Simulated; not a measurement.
# λ, α²F and ρ(T) of OsRu in the Bh ordering, part 2 of 3

Each step names its level of theory.

So far. Step 3 (Relaxation): The largest force is now zero by symmetry and the largest stress component 0.0099 GPa. Step 4 (Relaxing tightly for phonons): The largest force is now zero by symmetry and the largest stress component 2.0e-4 GPa, small enough for phonons. The relaxed cell has a = 2.708, c = 4.283 Å (conventional setting).

The structure was built from a prototype and need not be the compound's stable phase.

**5. Lattice stability: q 2×2×1, k 6×6×4**

Level of this step: DFT PBEsol, scalar-relativistic, plane waves, PAW.

Couplings are defined for a stable lattice alone, so phonons come first.

Contents of input.yaml:

```yaml
crystal:
  lattice:
    - [2.7084820618, 2.9053e-06, 0.0]
    - [-1.3542435469, 2.3456128186, 0.0]
    - [0.0, 0.0, 4.2825193648]
  atoms:
    - { symbol: Os, position: [0.3333333333, 0.6666666667, 0.25] }
    - { symbol: Ru, position: [0.6666666667, 0.3333333333, 0.75] }
kpoints:
  mp_grid: { grid: [6, 6, 4] }
hamiltonian:
  xc: pbesol
scf:
  occupations: { method: methfessel_paxton, width: 0.2 }
output:
  eigenvalues: true
phonons:
  method: dfpt
  qmesh: [2, 2, 1]
  temperatures: { t_max: 1000, t_step: 50 }
  qpath:
    path:
      - [[0.0, 0.0, 0.0], [0.5, 0.0, 0.0], [0.33333333, 0.33333333, 0.0], [0.0, 0.0, 0.0], [0.0, 0.0, 0.5], [0.5, 0.0, 0.5], [0.33333333, 0.33333333, 0.5], [0.0, 0.0, 0.5]]
      - [[0.5, 0.0, 0.5], [0.5, 0.0, 0.0]]
      - [[0.33333333, 0.33333333, 0.5], [0.33333333, 0.33333333, 0.0]]
    npoints: 10
```

The run is started by

```console
> dft run input.yaml --threads 4 --pin off --max-ram 8192MiB --backend cpu --events-out ev --progress --plain --runs-dir out
```

Numbers of over 12 decimals in the logs are rounded to 6 here.

The log of the run:

```text
[...]
Crystal: 2 atoms, lattice volume = 27.207 Å³
Basis set: ecut = 420 eV, 537 PW (Γ), exchange–correlation on 40×40×60 points (8 copies of the dense FFT grid, shifted against one another)
Bands: 20, of which v1, the nominal top of the filled ones, is band 16 counted from 1 (15 counted from 0)
Symmetry: 12 space group operations
k-points: 21 of 144 (time reversal used)
[...]
SCF iter   1: F=—  HF=-17067.519657 eV  |F-HF|=—  |Δ(HF+E_count)|=         —  Δρ=1.31e-2  dr2=3.04e-2  ethr=1.77e-3  ⟨swp⟩=4.9  Hψ=3616  notcnv=0  defer=3
automatic band count: the SCF goes on with 24 bands, as 20 were too few: they end inside the smearing window of the response
[...]
SCF iter   2: F=—  HF=-17067.516390 eV  |F-HF|=—  |Δ(HF+E_count)|=   3.27e-3  S|Δr|=    0.00e0  Δρ=6.79e-3  dr2=7.72e-3  ethr=9.51e-5  ⟨swp⟩=1.3  Hψ=679  notcnv=0  defer=3
[...]
SCF iter   8: F=-17067.515385 eV  HF=-17067.515385 eV  |F-HF|=3.64e-12  |Δ(HF+E_count)|=  3.64e-12  S|Δr|=    0.00e0  Δρ=2.29e-7  dr2=5.81e-12  ethr=1.00e-12  ⟨swp⟩=8.3  Hψ=2299  notcnv=0
SCF 1 converged in 8 iterations: F = -17067.515385 eV  dr2 = 5.81e-12
[...]
phonons: the bands overlap, so this run is a metal and interpolates without the dipole-dipole term. If the crystal is really an insulator or semiconductor, its LO-TO splitting is missing
NSCF: frozen V_eff on 21 k-points
[...]
DFPT response loops at q = (0, 0, 0) (fractional): preconditioner auto → Kerker (q_TF=auto, 2.803 Å⁻¹) (partly filled bands, converged f_vac=0.000); β = 1.00, the filter's whole step (`scf.mixing.beta` (0.50) is not read by the response loops under this deck's `scf.mixing.preconditioner`; to damp them name `kerker` or `kerker_dos`, under which they read `scf.mixing.beta`, and type it under 1.00, their step now; both keys bind the ground state too); Broyden in place of MSR1
[...]
SCF converged after 8 iterations
Stability not checked: this state was not tested for a lower state beside it, because cold or Methfessel-Paxton smearing, or corrected tetrahedra, fill the levels in a way that the test cannot read (fill_not_monotonic; see scf.lower_state_search)
Free energy (F): -17067.515385 eV
[...]
Internal energy: -17067.508569 eV  (E = F + TS)
E sigma→0 (E₀):  -17067.513681 eV
Entropy (-TS):   -0.006816 eV (-3.408 meV/atom)
Fermi energy:    25.304980 eV
[...]
--- Band table (eV; the first three rows and the last of 21) ---
  k-point 0: bands = [... 12 lower, 22.3593, 22.9523, 22.9523, 23.5191, 23.5191, 25.6323, 26.5286, 26.5286, ... 4 higher]
  k-point 1: bands = [... 12 lower, 22.0033, 22.5624, 22.5624, 23.7506, 24.3809, 24.3809, 26.5185, 26.5185, ... 4 higher]
  k-point 2: bands = [... 12 lower, 21.7827, 21.8637, 22.1336, 22.1336, 25.5240, 25.5240, 26.0334, 26.0334, ... 4 higher]
  k-point 20: bands = [... 12 lower, 21.6287, 22.1556, 23.6294, 23.8130, 26.3447, 26.6394, 33.1312, 33.9157, ... 4 higher]
--- Phonons (Γ-DFPT): 4 representative perturbations + reference (Σ response iterations 12) ---
  ASR residual: 1.601e-4 → 0.000e0 eV/Å²; symmetrization residual: 1.076e-5 eV/Å²
  ASR residual per site (eV/Å²): 4.13e-5 1.60e-4
  Γ frequencies (cm⁻¹): 0.00 0.00 0.00 159.66 159.66 227.84
--- Phonons (arbitrary-q DFPT): 2 irreducible q on the 2×2×1 mesh ---
  q = [0.0000, 0.0000, 0.0000] (star 1, of the zone-centre solve; hermiticity 1.71e-6, symmetrization 2.92e-7): -0.00 0.00 0.00 159.66 159.66 227.84
  q = [0.0000, -0.5000, 0.0000] (star 3, 6 solved perturbations in 318 linear systems a pass and spin channel, the states on 60 of 144 k-point pairs; hermiticity 1.51e-5, symmetrization 1.97e-5): 112.51 113.86 154.36 181.12 201.40 208.47
  sum rule: each row above includes the acoustic sum rule's correction from the zone centre's row sums; it moved no ω² by more than (0.66 cm⁻¹)²
  mesh force constants: q→R imaginary residual 1.03e-17; ASR residual 1.601e-4 → 0.000e0 eV/Å²; symmetrization residual 3.553e-15 eV/Å²
  interpolated dispersion: 93 rows × 6 modes
  density of states and harmonic sums: on the 26×26×15 q-mesh, interpolated from the force constants of a 2×2×1 supercell (no non-analytic term)
  largest difference from the sums on the solved wave vectors: F 1.40e-1 eV, S 2.04e-4 and C_V 6.46e-5 eV/K
  zero-point energy: 0.056946 eV/cell   skipped modes (ω ≤ 0): 3   left out of the sums: 4.93e-5 of the cell's modes: C_V's classical limit lies that fraction below 3 k_B per atom; for a crystal, a wire or a layer, F and S can be off by more, and a phonons.interpolated_qmesh denser along its periods is the remedy for the sampling
```

The job ended after 7.9 s (4 threads of Intel Xeon Platinum 8488C (Sapphire Rapids), shared host; peak memory 0.54 GiB).

The column dr2 measures how far the density is from self-consistency, as an energy; F and HF (Harris–Foulkes) agree once it is small.

Numbers from this step:

| Quantity | Value |
| --- | --- |
| zero point energy | 0.05695 eV/cell |
| share of imaginary modes in the plain interpolation between solved wavevectors | 0 |
| highest frequency, solved or plainly interpolated | 227.8 cm⁻¹ |
| Debye temperature (second moment) | 294 K |

Solved on the 2×2×1 mesh alone; all other wavevectors are interpolated, and an axis with one point has no dispersion of its own. Phonon branches along the path, in cm⁻¹:

| point | branch 1 | branch 2 | branch 3 | branch 4 | branch 5 | branch 6 |
| --- | --- | --- | --- | --- | --- | --- |
| Γ | 0 | 0 | 0 | 160 | 160 | 228 |
| halfway | 82 | 86 | 108 | 183 | 185 | 203 |
| M | 112 | 114 | 154 | 181 | 201 | 208 |
| halfway | 112 | 124 | 154 | 181 | 202 | 212 |
| K | 110 | 134 | 153 | 180 | 203 | 216 |
| halfway | 94 | 95 | 118 | 187 | 192 | 197 |
| Γ | 0 | 0 | 0 | 160 | 160 | 228 |
| halfway | 58 | 58 | 82 | 149 | 149 | 212 |
| A | 94 | 94 | 129 | 129 | 134 | 184 |
| halfway | 119 | 124 | 129 | 164 | 168 | 182 |
| L | 113 | 139 | 156 | 181 | 193 | 200 |
| halfway | 112 | 144 | 156 | 181 | 197 | 202 |
| H | 110 | 153 | 153 | 180 | 203 | 203 |
| halfway | 121 | 125 | 135 | 172 | 176 | 182 |
| A | 94 | 94 | 129 | 129 | 134 | 184 |
| jump to L | 113 | 139 | 156 | 181 | 193 | 200 |
| halfway | 113 | 125 | 155 | 181 | 201 | 202 |
| M | 112 | 114 | 154 | 181 | 201 | 208 |
| jump to H | 110 | 153 | 153 | 180 | 203 | 203 |
| halfway | 110 | 143 | 153 | 180 | 203 | 211 |
| K | 110 | 134 | 153 | 180 | 203 | 216 |

The phonon branches as a text plot (rows in cm⁻¹):

```
    223 |**                 ****
    214 |  **     ******   *    *                              **
    204 |      ************               ********       ********
    195 |    ***        **       *       *****   *       *
    185 |    **************       *******************************
    176 |   *             **           *           *
    166 | **                **        *             *
    157 |*      *******      ***          ********  *    ********
    147 |      *       **       *    *  **  *** ***  *       **
    138 |     *      *           * **  * ***      **  ****     **
    128 |    *     ** ** *        *******          ****** *
    119 |        **     *             ****        ***      *
    109 |     ************       *   *    ********   *   ********
    100 |    **           *        **                 **
     90 |   **                    *                     *
     81 |                 **    **
     71 |  **
     62 |                  *    *
     52 |  *                *
     43 | *                 *
     33 | *                    *
     24 |*                   * *
     14 |*
      5 |                     *
         Γ      M    K        Γ   A       L    H       A|L M|H  K
```

Lowest modes at the softest wavevector of the mesh. Modes at q = (0.500, 0.500, 0.000), with each element's share of the kinetic energy:

| mode | frequency (cm⁻¹) | Os % | Ru % |
| --- | --- | --- | --- |
| 1 | 112.5 | 100 | 0 |
| 2 | 113.9 | 79 | 21 |
| 3 | 154.4 | 97 | 3 |
| 4 | 181.1 | 0 | 100 |
| 5 | 201.4 | 3 | 97 |
| 6 | 208.5 | 21 | 79 |

Displacements in mode 1 (112.5 cm⁻¹), the largest set to 1, in the home cell:
```
Os1  0.00  0.00 -1.00
Ru2  0.00  0.00 -0.09
```

Displacements in mode 4 (181.1 cm⁻¹), the largest set to 1, in the home cell:
```
Os1  0.00  0.00  0.05
Ru2  0.00  0.00 -1.00
```

Among the solved wavevectors the lowest mode, translations apart, is 112 cm⁻¹, so these are real on this k mesh.

**6. Resistivity: q 2×2×1, k 6×6×4, scattering 12×12×8**

A first run on coarse meshes.

Changes to input.yaml since step 5:

```diff
@@ -26 +26,5 @@
     npoints: 10
+  electrical_resistivity:
+    mesh: [12, 12, 8]
+    temperatures: [20.0, 50.0, 77.0, 100.0, 150.0, 200.0, 300.0, 400.0, 600.0, 800.0]
+  electron_occupations: "off"
```

The log of the run:

```text
[...]
Crystal: 2 atoms, lattice volume = 27.207 Å³
Basis set: ecut = 420 eV, 537 PW (Γ), exchange–correlation on 40×40×60 points (8 copies of the dense FFT grid, shifted against one another)
Bands: 20, of which v1, the nominal top of the filled ones, is band 16 counted from 1 (15 counted from 0)
Symmetry: 12 space group operations
k-points: 21 of 144 (time reversal used)
[...]
SCF iter   1: F=—  HF=-17067.519657 eV  |F-HF|=—  |Δ(HF+E_count)|=         —  Δρ=1.31e-2  dr2=3.04e-2  ethr=1.77e-3  ⟨swp⟩=4.9  Hψ=3616  notcnv=0  defer=3
[...]
SCF iter   8: F=-17067.515385 eV  HF=-17067.515385 eV  |F-HF|=3.64e-12  |Δ(HF+E_count)|=  3.64e-12  S|Δr|=    0.00e0  Δρ=2.29e-7  dr2=5.81e-12  ethr=1.00e-12  ⟨swp⟩=8.3  Hψ=2299  notcnv=0
SCF 1 converged in 8 iterations: F = -17067.515385 eV  dr2 = 5.81e-12
[...]
Bands: 24, of which v1, the nominal top of the filled ones, is band 16 counted from 1 (15 counted from 0)
SCF iter   1: F=—  HF=-17067.519657 eV  |F-HF|=—  |Δ(HF+E_count)|=         —  Δρ=1.31e-2  dr2=3.04e-2  ethr=1.77e-3  ⟨swp⟩=4.9  Hψ=2042  notcnv=0  defer=3
[...]
SCF iter   8: F=-17067.515385 eV  HF=-17067.515385 eV  |F-HF|=3.64e-12  |Δ(HF+E_count)|=  1.09e-11  S|Δr|=    0.00e0  Δρ=2.29e-7  dr2=5.81e-12  ethr=1.00e-12  ⟨swp⟩=3.0  Hψ=1243  notcnv=0
SCF 2 converged in 8 iterations: F = -17067.515385 eV  dr2 = 5.81e-12
[...]
SCF converged after 8 iterations
[...]
Free energy (F): -17067.515385 eV
[...]
Internal energy: -17067.508569 eV  (E = F + TS)
E sigma→0 (E₀):  -17067.513681 eV
Entropy (-TS):   -0.006816 eV (-3.408 meV/atom)
Fermi energy:    25.304980 eV
[...]
--- Band table (eV; the first three rows and the last of 21) ---
  k-point 0: bands = [... 12 lower, 22.3593, 22.9523, 22.9523, 23.5191, 23.5191, 25.6323, 26.5286, 26.5286, ... 4 higher]
  k-point 1: bands = [... 12 lower, 22.0033, 22.5624, 22.5624, 23.7506, 24.3809, 24.3809, 26.5185, 26.5185, ... 4 higher]
  k-point 2: bands = [... 12 lower, 21.7827, 21.8637, 22.1336, 22.1336, 25.5240, 25.5240, 26.0334, 26.0334, ... 4 higher]
  k-point 20: bands = [... 12 lower, 21.6287, 22.1556, 23.6294, 23.8130, 26.3447, 26.6394, 33.1312, 33.9157, ... 4 higher]
[...]
ASR residual: 1.674e-4 → 0.000e0 eV/Å²; symmetrization residual: 1.440e-7 eV/Å²
  ASR residual per site (eV/Å²): 2.74e-5 1.67e-4
  Γ frequencies (cm⁻¹): 0.00 0.00 0.00 159.66 159.66 227.84
--- Phonons (arbitrary-q DFPT): 2 irreducible q on the 2×2×1 mesh ---
[...]
interpolated dispersion: 93 rows × 6 modes
[...]
--- Electrical resistivity: potentials and phonons of a 2×2×1 supercell ---
  scattering by harmonic phonons alone, with no dipole-dipole term; scattering by other electrons, impurities, surfaces and spin disorder is left out, and so is spin–orbit coupling
  the resistivity is that of a variational response, whose dependence on the energy is improved iteratively
  at the Fermi level of each mesh (of a tensor a third of its trace):
           mesh   spin    states/(eV spin)  plasma energy (eV)         λ      λ_tr    ħω_log (meV)
        12×12×8                     0.6765              8.1578    0.5999    0.6353          18.177
          6×6×4                     0.6405              8.1139    0.5482    0.6111          18.586
  resistivity on the deck's mesh, µΩ·cm:
     T (K)       trace/3  mesh converged            xx            yy            zz    lowest order   relaxation time
     20.00     3.8840e-3              no     3.7891e-3     3.7891e-3     4.0738e-3       8.2920e-3         5.3807e-3
     50.00     3.4812e-1              no     3.5501e-1     3.5501e-1     3.3434e-1       5.1306e-1         3.5492e-1
     77.00      1.2920e0              no      1.3537e0      1.3537e0      1.1685e0        1.5636e0          1.2554e0
    100.00      2.3147e0              no      2.4515e0      2.4515e0      2.0412e0        2.5912e0          2.2112e0
    150.00      4.5743e0              no      4.8854e0      4.8854e0      3.9522e0        4.8287e0          4.3186e0
    200.00      6.7092e0              no      7.1819e0      7.1819e0      5.7638e0        6.9809e0          6.3161e0
    300.00      1.0745e1              no      1.1512e1      1.1512e1      9.2102e0        1.1110e1          1.0101e1
    400.00      1.4650e1              no      1.5692e1      1.5692e1      1.2565e1        1.5133e1          1.3766e1
    600.00      2.2330e1              no      2.3893e1      2.3893e1      1.9204e1        2.3059e1          2.0971e1
    800.00      2.9928e1              no      3.1982e1      3.1982e1      2.5818e1        3.0903e1          2.8091e1
  mean free path at 20 K (of a tensor a third of its trace): 17804 nm by what each carries, 14313 by the Fermi surface alone
  Hall coefficient in a weak field at 20 K (a third of the trace): (none: it, or that of a finer mesh, parts from a neighbouring mesh's by over half of the finer one's) (as a tensor it moves by 64.4 % between the two finest meshes); by each state's relaxation time: 5.327e-11 m³/C; by a constant relaxation time: 5.774e-11 m³/C
[...]
the resistivity times a path that all electrons share, by the Fermi surface of the deck's mesh alone (a third of the trace): 5.528e-16 Ω·m²
  not converged in the mesh (λ; λ_tr; the resistivity at 20 K by 28.67 %; the resistivity at 50 K by 11.36 %; the resistivity at 77 K by 8.52 %; the resistivity at 100 K by 7.52 %; the resistivity at 150 K by 6.03 %; the resistivity at 200 K by 4.42 %; the resistivity at 300 K by 3.08 %; the resistivity at 400 K by 4.47 %; the resistivity at 600 K by 5.98 %; the resistivity at 800 K by 6.10 %): between neighbouring m [...]
  vibrations of 4 cells: unjudged by the run; compare a larger repeat
  the changes of the potential over all sites missed a rigid shift's by 0.00 % (the site terms' by 0.01 %)
  between the force constants' wavevectors the phonons are obtained by Fourier interpolation alone: phonons.electron_occupations is off
```

Elapsed: 42 s, on 4 threads; peak memory 0.66 GiB; 2.5 min of CPU time.

This step gave:

- resistivity at 300 K: 10.74 μΩ cm, mean of the axes
- coupling constant λ: 0.5999
- density of states at the Fermi level: 0.6765 states/eV a spin and cell
- log mean phonon energy ħω_log: 18.18 meV
- transport coupling constant λ_tr: 0.6349, 0.6349, 0.6359 (xx, yy, zz)
- Drude plasma energy: 7.819, 7.819, 8.796 eV (xx, yy, zz)
- resistivity times mean free path: 6.036, 6.036, 4.512 × 10⁻¹⁶ Ω m² (xx, yy, zz)
- second-moment phonon energy ħω₂: 19.54 meV, from the broadened α²F curve
- coupling λ by branch: 0.117, 0.0877, 0.121, 0.0865, 0.0973, 0.0912 (branches by rank of frequency)

Some points of the scattering mesh along the symmetry lines, up to three branches each (those of largest λ), at most 39 rows; the frequencies are those of the scattering step, which can differ from the solved and plainly interpolated ones; single rows converge slowly. Mode couplings:

| q1 | q2 | q3 | branch | ħω (meV) | λ_q | half width (meV) |
| --- | --- | --- | --- | --- | --- | --- |
| 0.3333 | 0 | 0 | 3 | 16.45 | 0.161 | 0.0928 |
| 0.3333 | 0 | 0 | 4 | 23.68 | 0.148 | 0.176 |
| 0.3333 | 0 | 0 | 5 | 23.87 | 0.158 | 0.191 |
| 0.3333 | 0.3333 | 0 | 1 | 13.63 | 0.201 | 0.0795 |
| 0.3333 | 0.3333 | 0 | 2 | 16.59 | 0.162 | 0.0949 |
| 0.3333 | 0.3333 | 0 | 5 | 25.21 | 0.147 | 0.199 |
| 0 | 0 | 0.125 | 3 | 5.24 | 0.106 | 0.0062 |
| 0 | 0 | 0.125 | 4 | 19.45 | 0.0738 | 0.0593 |
| 0 | 0 | 0.125 | 5 | 19.45 | 0.0738 | 0.0593 |
| 0.0833 | 0 | 0.5 | 3 | 16.48 | 0.0772 | 0.0445 |
| 0.0833 | 0 | 0.5 | 5 | 16.73 | 0.0508 | 0.0302 |
| 0.0833 | 0 | 0.5 | 6 | 22.8 | 0.0728 | 0.0804 |
| 0.4167 | 0 | 0.5 | 1 | 14.19 | 0.119 | 0.0511 |
| 0.4167 | 0 | 0.5 | 3 | 18.91 | 0.113 | 0.0857 |
| 0.4167 | 0 | 0.5 | 6 | 24.33 | 0.121 | 0.153 |
| 0.25 | 0.25 | 0.5 | 1 | 14 | 0.144 | 0.0601 |
| 0.25 | 0.25 | 0.5 | 3 | 18.83 | 0.131 | 0.0984 |
| 0.25 | 0.25 | 0.5 | 6 | 24.59 | 0.12 | 0.154 |
| 0.5 | 0 | 0.375 | 1 | 13.99 | 0.107 | 0.0447 |
| 0.5 | 0 | 0.375 | 3 | 19.3 | 0.151 | 0.119 |
| 0.5 | 0 | 0.375 | 6 | 24.85 | 0.135 | 0.177 |
| 0.3333 | 0.3333 | 0.5 | 1 | 13.63 | 0.134 | 0.0528 |
| 0.3333 | 0.3333 | 0.5 | 5 | 25.21 | 0.134 | 0.181 |
| 0.3333 | 0.3333 | 0.5 | 6 | 25.21 | 0.134 | 0.181 |
| 0.3333 | 0.3333 | 0 | 1 | 13.63 | 0.201 | 0.0795 |
| 0.3333 | 0.3333 | 0 | 2 | 16.59 | 0.162 | 0.0949 |
| 0.3333 | 0.3333 | 0 | 5 | 25.21 | 0.147 | 0.199 |

By its own test the run is not converged in the mesh. λ = 0.600 and 10.7 μΩ cm at 300 K. By the run's own test λ moves by 9 % between its two finest scattering meshes.

**7. Resistivity: q 3×3×2, k 9×9×6, scattering 18×18×8**

The next rung changes the q mesh, which sets the reach of the force constants and couplings; the k mesh of the density and its response; the scattering mesh, which samples the Fermi surface; the phonon self-energy between the q points, now taken in.

Changes to input.yaml since step 6:

```diff
@@ -9,3 +9,3 @@
 kpoints:
-  mp_grid: { grid: [6, 6, 4] }
+  mp_grid: { grid: [9, 9, 6] }
 hamiltonian:
@@ -18,3 +18,3 @@
   method: dfpt
-  qmesh: [2, 2, 1]
+  qmesh: [3, 3, 2]
   temperatures: { t_max: 1000, t_step: 50 }
@@ -27,4 +27,3 @@
   electrical_resistivity:
-    mesh: [12, 12, 8]
+    mesh: [18, 18, 8]
     temperatures: [20.0, 50.0, 77.0, 100.0, 150.0, 200.0, 300.0, 400.0, 600.0, 800.0]
-  electron_occupations: "off"
```

The log of the run:

```text
[...]
600.00      1.5531e1              no      1.6578e1      1.6578e1      1.3437e1        1.6282e1          1.4522e1
    800.00      2.0807e1              no      2.2208e1      2.2208e1      1.8004e1        2.1811e1          1.9451e1
[...]
vibrations of 18 cells: unjudged by the run; compare a larger repeat
[...]
at the force constants' own smearing the fine mesh and the k-points of their solves give squared frequencies that differ by 14.5 % of the larger at the most, at (0.3333, 0.3333, 0)
[key lines of the parts left out:]
SCF converged after 8 iterations
Free energy (F): -17067.597061 eV
Fermi energy:    24.987400 eV
```

Run time: 3.8 min. Hardware: 4 threads; peak memory 3 GiB.

Numbers from this step:

- zero point energy: 0.07031 eV/cell
- highest frequency, solved or plainly interpolated: 270.3 cm⁻¹
- Debye temperature (second moment): 363 K
- resistivity at 300 K: 7.378 μΩ cm, mean of the axes
- coupling constant λ: 0.4417
- density of states at the Fermi level: 0.7192 states/eV a spin and cell
- log mean phonon energy ħω_log: 21.96 meV
- transport coupling constant λ_tr: 0.4918, 0.4918, 0.459 (xx, yy, zz)
- Drude plasma energy: 8.161, 8.161, 8.828 eV (xx, yy, zz)
- resistivity times mean free path: 5.494, 5.494, 4.531 × 10⁻¹⁶ Ω m² (xx, yy, zz)
- second-moment phonon energy ħω₂: 23.38 meV, from the broadened α²F curve
- coupling λ by branch: 0.0825, 0.0799, 0.0818, 0.0711, 0.061, 0.0655 (branches by rank of frequency)

By its own test the run is not converged in the mesh. λ = 0.442 and 7.38 μΩ cm at 300 K, against 0.600 and 10.7 in the run with q 2×2×1, k 6×6×4, scattering 12×12×8 (-26.4 % and -31.3 %). N(E_F) moves by +6.3 % and the coupling-weighted phonon energy by +19.7 %; λ goes as N/ω², which would give -25.7 % if the matrix elements stayed. The run's own test puts 10 % between its two finest meshes on the component of the resistivity at 300 K that moves most.

(Part 2 of 3 ends here.)

[Logs are printed without paths, hosts, clocks, repeated set-up lines and the standing remarks that a program may print on its own settings, such as how far it seeks lower states.]

[Hosts, paths, dates, database ids (printed as entryN), source tags and the programs' standing remarks are cut or masked in the printed files.]
